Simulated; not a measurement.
# Simulated STM of Nb2COS MXene, 3 layers, AB, part 3 of 3

Wanted: filled- and empty-state images of Nb2COS MXene, 3 layers, AB.

Plane-wave DFT, r2SCAN-D4, built-in PAW (the session's first sound run).

So far. Step 2 (Relaxing the slab): The lattice constant a goes from 3.151 to 3.192 Å.

## (3) Band densities for the images (continued)

Level of this step: plane-wave DFT, r2SCAN-D4, built-in PAW; Tersoff-Hamann images.

Projected DOS per atom over height of the atomic layer and energy from the Fermi level. Layers: S Nb C Nb O S Nb C Nb O S Nb C Nb O from below.

Ten even steps from '_' (0.09 states/eV) to '@' (3.28 states/eV), each cell a mean:
```
__::__..____::__..____::__..__
__--__..____--__..____--__..__
::@@__++..::@@__++__::@@__++..
..==..**__..==..**____==..**__
__..__::____..__::____..__::__
__--__##____--__##____--__##__
__--__==____--__==____--__==__
__..__..____..__..____..__..__
__..__..____..__..____..__..__
__..__..____..__..____..__..__
______________________________
__..__..____..__..____..__..__
______________________________
..________..________..________
::..______::..______::..______
--________==..______--________
==__..____==________==__..____
..________..________..________
....____......____......____..
--==--..--::==--..----==--..--
..::::..::..::::..--..::::..--
--::::..::::::::..::::::::..::
```
Columns: height of the atomic layer (Å) from 8.5 to 30.0 (not evenly spaced); rows upwards: energy from the Fermi level (eV) from -4.97 to 3.92.

Band density in the ca plane at fractional y = 0.333, with atoms of Nb and O and S within 0.2 Å of it.

Ten steps, logarithmic in the rise over the least value, from '0' (0.00 Å⁻³) to '9' (0.11 Å⁻³), each cell a mean:
```
55567876532111234556776655553454310000000000
45678887642100123577887765435887420000000000
44689888752100013588888864326999521000000000
45678887642101123567887765435787420000000000
55567776432112344556776555654444210000000000
55555553322113455544555555676532100000000000
44555542222123455544455555577632100000000000
55555654332112455544565555666432100000000000
```
Columns run along c (16.0 Å, from fractional 0.50 to 0.91 of the cell), rows up along a (3.2 Å). Atoms in or near the plane, at fractional coordinates: Nb at (0.55, 0.67), Nb at (0.69, 0.67), O at (0.78, 0.67).

Band density in the ca plane at fractional y = 0.333, with atoms of Nb and O and S within 0.2 Å of it.

Values in Å⁻³, 5 rows by 16 columns, each cell a mean:
```
0.00 0.00 0.00 0.00 0.00 0.02 0.05 0.10 0.06 0.03 0.03 0.04 0.01 0.05 0.11 0.03
0.00 0.00 0.00 0.00 0.00 0.00 0.06 0.12 0.10 0.02 0.14 0.16 0.01 0.08 0.05 0.02
0.00 0.00 0.00 0.00 0.00 0.02 0.05 0.10 0.06 0.03 0.04 0.04 0.01 0.06 0.11 0.03
0.00 0.00 0.00 0.00 0.01 0.04 0.06 0.04 0.03 0.04 0.04 0.01 0.00 0.01 0.04 0.05
0.00 0.00 0.00 0.00 0.01 0.04 0.05 0.03 0.03 0.04 0.04 0.01 0.00 0.01 0.03 0.06
```
Columns run along c (16.0 Å, from fractional 0.07 to 0.49 of the cell), rows up along a (3.2 Å). Atoms in or near the plane, at fractional coordinates: Nb at (0.26, 0.67), O at (0.35, 0.67), S at (0.44, 0.67).

Band density in the ca plane at fractional y = 0.333, with atoms of Nb and O and S within 0.2 Å of it.

Ten steps, logarithmic in the rise over the least value, from '0' (0.00 Å⁻³) to '9' (0.58 Å⁻³), each cell a mean:
```
54321123456666665544433454210000000000000000
65321011245667777543236887420000000000000000
66421001234577777643237999520000000000000000
65321012345667776544326787420000000000000000
54321123556666665554433443210000000000000000
32221234677665544555554321100000000000000000
22322235677765444554565421000000000000000000
33321134667665544555554321100000000000000000
```
Columns run along c (16.0 Å, from fractional 0.56 to 0.97 of the cell), rows up along a (3.2 Å). Atoms in or near the plane, at fractional coordinates: Nb at (0.69, 0.67), O at (0.78, 0.67).

By hand: a state at energy E under a flat barrier decays with κ = 0.512 √(barrier in eV) Å⁻¹. For the window at +0.8 V the mean barrier is 5.56 − (+0.40) = 5.16 eV, so κ = 1.16 Å⁻¹ for states at the zone centre; the fit gives 1.25 Å⁻¹. It is larger, as for states with momentum along the surface, which decay faster.

Over the biases and setpoints the corrugation runs from 0.070 to 0.23 Å.

## (4) The same run with other settings

A run with a changed input: it repeats the earlier run that gave the images with kpoints.mp_grid.grid from [24, 24, 1] to [6, 6, 1]; its output block differs too.

The input, input.yaml:

```yaml
crystal:
  lattice:
    - [3.1921195702, 0.0, 0.0]
    - [-1.5960597851, 2.7644566397, 0.0]
    - [0.0, 0.0, 38.5199768759]
  atoms:
    - { symbol: S, position: [0.3333333333, 0.6666666667, 0.2206647223] }
    - { symbol: Nb, position: [0.6666666667, 0.3333333333, 0.2634433705] }
    - { symbol: C, position: [0.0, 0.0, 0.2953953418] }
    - { symbol: Nb, position: [0.3333333333, 0.6666666667, 0.3273875664] }
    - { symbol: O, position: [0.6666666667, 0.3333333333, 0.3539106297] }
    - { symbol: S, position: [0.6666666667, 0.3333333333, 0.4393346673] }
    - { symbol: Nb, position: [0.0, 0.0, 0.4821007389] }
    - { symbol: C, position: [0.3333333333, 0.6666666667, 0.5140526255] }
    - { symbol: Nb, position: [0.6666666667, 0.3333333333, 0.5460176582] }
    - { symbol: O, position: [0.0, 0.0, 0.5725401186] }
    - { symbol: S, position: [0.3333333333, 0.6666666667, 0.6461152205] }
    - { symbol: Nb, position: [0.6666666667, 0.3333333333, 0.6888208877] }
    - { symbol: C, position: [0.0, 0.0, 0.7208043428] }
    - { symbol: Nb, position: [0.3333333333, 0.6666666667, 0.7527940691] }
    - { symbol: O, position: [0.6666666667, 0.3333333333, 0.7793352777] }
kpoints:
  mp_grid: { grid: [6, 6, 1] }
hamiltonian:
  xc: r2scan
  dispersion: d4
scf:
  occupations: { method: fermi_dirac, width: 0.05 }
  convergence: { dr2_threshold: 1.0e-09 }
  n_extra_bands: 24
efield:
  axis: 3
  dipole_correction: true
  ramp_position: 0.97
  ramp_width: 0.06
output:
  band_densities: [{ e_range: [-2.0, 0] }, { e_range: [0, 2.0] }]
  write_potential: true
  write_density: true
  volumetric_format: npy
```

Launch:

```sh
$ dft run input.yaml --threads 4 --pin off --max-ram 12288MiB --backend cpu --events-out ev --progress --plain --runs-dir out
```

Numbers of over 12 decimals in the logs are rounded to 6 here.

Output:

```text
[...]
Crystal: 15 atoms, lattice volume = 339.919 Å³
Basis set: ecut = 500 eV, 8607 PW (Γ), exchange–correlation on 96×96×1152 points (64 copies of the dense FFT grid, shifted against one another)
Bands: 87, of which v1, the nominal top of the filled ones, is band 63 counted from 1 (62 counted from 0)
Symmetry: 6 space group operations
[...]
k-points: 7 of 36 (time reversal used)
[...]
SCF iter   1: F=—  HF=-32574.873375 eV  |F-HF|=—  |Δ(HF+E_count)|=         —  Δρ=1.76e-2  dr2=5.75e1  dr2_τ=8.94e-1  ethr=1.77e-3  p=0.087 e·Å  D=4.63e-2 V/Å  ΔV_dip=-1.78 eV  dr2_dipole=5.60e1  V_vac-E_F(+/−)=4.46/6.24 eV  ⟨swp⟩=8.1  Hψ=3196  notcnv=0  defer=44
[...]
SCF iter  18: F=-32574.394779 eV  HF=-32574.394779 eV  |F-HF|=3.13e-10  |Δ(HF+E_count)|=  6.18e-11  Δρ=7.72e-8  dr2=1.82e-10  dr2_τ=2.41e-12  ethr=1.00e-12  p=0.004 e·Å  D=2.19e-3 V/Å  ΔV_dip=-0.08 eV  dr2_dipole=2.04e-14  V_vac-E_F(+/−)=5.71/5.79 eV  ⟨swp⟩=1.3  Hψ=1202  notcnv=0
SCF 1 converged in 18 iterations: F = -32574.394779 eV  dr2 = 1.82e-10
[...]
SCF converged after 18 iterations
[...]
Free energy (F): -32574.394779 eV
[...]
Internal energy: -32574.372892 eV  (E = F + TS)
E sigma→0 (E₀):  -32574.383835 eV
Entropy (-TS):   -0.021887 eV (-1.459 meV/atom)
Fermi energy:    5.782767 eV
Dipole field:    D = 0.002185 V/Å  (p = 0.004104 e·Å, saw-weighted, corrected)
Work function:   Φ+ = 5.7108 eV   Φ− = 5.7949 eV
[...]
--- Band table (eV; the first three rows and the last of 7) ---
  k-point 0: bands = [... 59 lower, 5.1698, 5.3189, 5.3189, 5.3329, 5.3329, 5.3559, 5.3559, 5.7632, ... 20 higher]
  k-point 1: bands = [... 59 lower, 4.2235, 4.9241, 4.9504, 5.0008, 6.3199, 6.3243, 6.3477, 6.7809, ... 20 higher]
  k-point 2: bands = [... 59 lower, 4.0991, 4.1941, 4.2714, 4.3741, 7.1867, 7.1916, 7.2109, 7.3278, ... 20 higher]
  k-point 6: bands = [... 59 lower, 2.5054, 6.4813, 6.4914, 6.4929, 6.7100, 6.7178, 6.7221, 7.4128, ... 20 higher]
--- Band densities, each state counted as filled ---
  window                                       electrons  max residual (eV)  cut levels
  e_range: [-2, 0]                              9.777778             1.9e-6           0
  e_range: [0, 2]                              12.944444             3.4e-4           0
```

Wall time 32 s (4 threads of Arm Neoverse V1, shared host); peak memory 1.6 GiB; 2 min of CPU time.

```csv
quantity,this run,earlier run,difference
"work function, upper face (eV)",5.711,5.564,0.15
"work function, lower face (eV)",5.795,5.625,0.17
dipole along the normal (e·Å),0.004104,0.002969,0.0011
decay constant at -2 V (Å⁻¹),1.483,1.475,0.0084
"corrugation at -2 V, setpoint from 3.5 Å (Å)",0.2020,0.2153,-0.013
decay constant at +2 V (Å⁻¹),1.257,1.230,0.026
"corrugation at +2 V, setpoint from 3.5 Å (Å)",0.1010,0.09348,0.0076
```

What moves beyond 0.01 in its unit (for the dipole 0.5 % and 5e-5 e·Å, for corrugations under 0.1 Å a tenth of their size): dipole along the normal (+0.00113 e·Å), work function, lower face (+0.17 eV), work function, upper face (+0.146 eV), decay constant at +2 V (+0.0264 Å⁻¹) and corrugation at -2 V, setpoint from 3.5 Å (-0.0133 Å).

The change shows in the results, which are not taken further.

## (5) Varying the input

An input spoilt on purpose, to show how the run answers: it repeats the earlier run that gave the images with total_charge to -6, and scf.max_iter set to 75; its output block differs too.

Edit input.yaml of step 4 so:

```diff
@@ -22,3 +22,3 @@
 kpoints:
-  mp_grid: { grid: [6, 6, 1] }
+  mp_grid: { grid: [24, 24, 1] }
 hamiltonian:
@@ -30,2 +30,3 @@
   n_extra_bands: 24
+  max_iter: 75
 efield:
@@ -40 +41,2 @@
   volumetric_format: npy
+total_charge: -6
```

Output:

```text
Error: efield: with total_charge ≠ 0 without external_charges — the saw-weighted dipole of a charged cell depends on the ramp position (the isolated-slab reference a dipole correction restores does not exist for a charged slab), so the field energy is ill-defined under the jellium convention; neutralise the cell or drop the efield: block, which crystal.periodic lets a charged slab do
```

Elapsed: 0.03 s, on 4 threads; peak memory 0.031 GiB.

The input was rejected at the start.

The program's message: “Error: efield: with total_charge ≠ 0 without external_charges — the saw-weighted dipole of a charged cell depends on the ramp position (the isolated-slab reference a dipole correction restores does no …”

The fault put into the input: a net charge in a cell with a dipole correction and no gate.

## (6) Summary of results

| Quantity | Value |
| --- | --- |
| work function | 5.56 eV |
| filled states, sample bias -0.8 V, setpoint the mean density at 3.5 Å | corrugation 0.15 Å, highest over O |
| filled states, sample bias -2 V, setpoint the mean density at 3.5 Å | corrugation 0.22 Å, highest over O |
| filled states, sample bias -3 V, setpoint the mean density at 3.5 Å | corrugation 0.23 Å, highest over O |
| empty states, sample bias +0.8 V, setpoint the mean density at 3.5 Å | corrugation 0.10 Å, highest over O |
| empty states, sample bias +2 V, setpoint the mean density at 3.5 Å | corrugation 0.093 Å, highest over Nb |
| empty states, sample bias +3 V, setpoint the mean density at 3.5 Å | corrugation 0.070 Å, highest over O |

**Reading.** The bright spots lie over O in the filled states and over O or, by bias and height, over Nb in the empty states, with corrugations from 0.070 to 0.23 Å. Between 3 and 5 Å the density falls as exp(−2κz) with κ from 1.04 to 1.50 Å⁻¹, so the current drops by a factor of 8.0 to 20 per ångström. The Tersoff-Hamann model takes an s-wave tip and leaves out forces between tip and sample. The main runs have no spin polarisation; a magnetic state could lie lower and would change these results. Spin-orbit coupling is left out. The MXene's terminations sit over the metal atoms of its far layer; the site over carbon or nitrogen, which some compounds prefer, was not run.

[Logs are printed without paths, hosts, clocks, repeated set-up lines and the standing remarks that a program may print on its own settings, such as how far it seeks lower states.]

[Hosts, paths, dates, database ids (printed as entryN), source tags and the programs' standing remarks are cut or masked in the printed files.]
